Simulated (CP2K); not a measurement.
Sulfolane has these distinct C atoms: C4 (bonded to C, S and 2 H) and C5 (bonded to 2 C and 2 H).

```xyz
15

O     2.1917    1.2240   -0.5012
S     1.1826    0.7967    0.4630
O     1.3114    1.1350    1.8769
C    -0.4819    1.2906   -0.1183
C    -1.0779    0.0324   -0.7546
C    -0.6025   -1.1646    0.0951
C     0.9078   -1.0019    0.2842
H    -1.0336    1.6065    0.7760
H    -0.3540    2.1370   -0.8008
H    -2.1734    0.0904   -0.7954
H    -0.7154   -0.0746   -1.7873
H    -0.8392   -2.1230   -0.3854
H    -1.1069   -1.1535    1.0723
H     1.3158   -1.4847    1.1782
H     1.4755   -1.3103   -0.6026
```

Their partial C K spectra (CP2K XAS_TDP, all-electron GAPW, PBEh(45%), aug-cc-pVDZ, TDA, GW2X-corrected core level, no relativity) are given in random order, each times the number of alike atoms.

Gaussian full width 0.5 eV, oscillator strength per eV, alike atoms added, rows of zeros left out:

| E (eV) | curve 1 | curve 2 |
| --- | --- | --- |
| 289.25 | 0.001 | 0.000 |
| 289.50 | 0.022 | 0.000 |
| 289.75 | 0.127 | 0.002 |
| 290.00 | 0.188 | 0.017 |
| 290.25 | 0.093 | 0.041 |
| 290.50 | 0.069 | 0.060 |
| 290.75 | 0.072 | 0.074 |
| 291.00 | 0.029 | 0.041 |
| 291.25 | 0.005 | 0.039 |
| 291.50 | 0.005 | 0.048 |
| 291.75 | 0.013 | 0.074 |
| 292.00 | 0.025 | 0.090 |
| 292.25 | 0.032 | 0.059 |
| 292.50 | 0.022 | 0.040 |
| 292.75 | 0.018 | 0.031 |
| 293.00 | 0.040 | 0.039 |
| 293.25 | 0.045 | 0.061 |
| 293.50 | 0.038 | 0.066 |
| 293.75 | 0.051 | 0.050 |
| 294.00 | 0.058 | 0.044 |
| 294.25 | 0.047 | 0.038 |
| 294.50 | 0.045 | 0.031 |
| 294.75 | 0.035 | 0.027 |
| 295.00 | 0.023 | 0.028 |
| 295.25 | 0.037 | 0.031 |
| 295.50 | 0.043 | 0.033 |

Question: Which curve belongs to which atom?

Curve 1: C4 (bonded to C, S and 2 H), leading line at 289.94 eV (f = 0.051 an atom), ionisation energy 292.72 eV, term value 2.78 eV. Curve 2: C5 (bonded to 2 C and 2 H), leading line at 290.26 eV (f = 0.009 an atom), ionisation energy 292.78 eV, term value 2.52 eV. The leading line of an atom is its first one with 35 % of the strongest within 2.5 eV of its lowest line over the strength cut. A line lies at the core ionisation energy, which rises as an atom loses charge to its neighbours or to a π system, less the term value, which is large for a low π* or σ* orbital with weight on that atom.

Run time: 34 s on 4 threads of Arm Neoverse V1, shared host (CP2K, core-level spectrum, PBEh(45%), all-electron, C4H8O2S, 15 atoms, basis aug-cc-pVDZ).

[Banner, clock and machine lines of the logs are left out without a mark of their own.]

[Logs are printed without paths, hosts, clocks, repeated set-up lines and the standing remarks that a program may print on its own settings, such as how far it seeks lower states.]

[Hosts, paths, dates, database ids (printed as entryN), source tags and the programs' standing remarks are cut or masked in the printed files.]
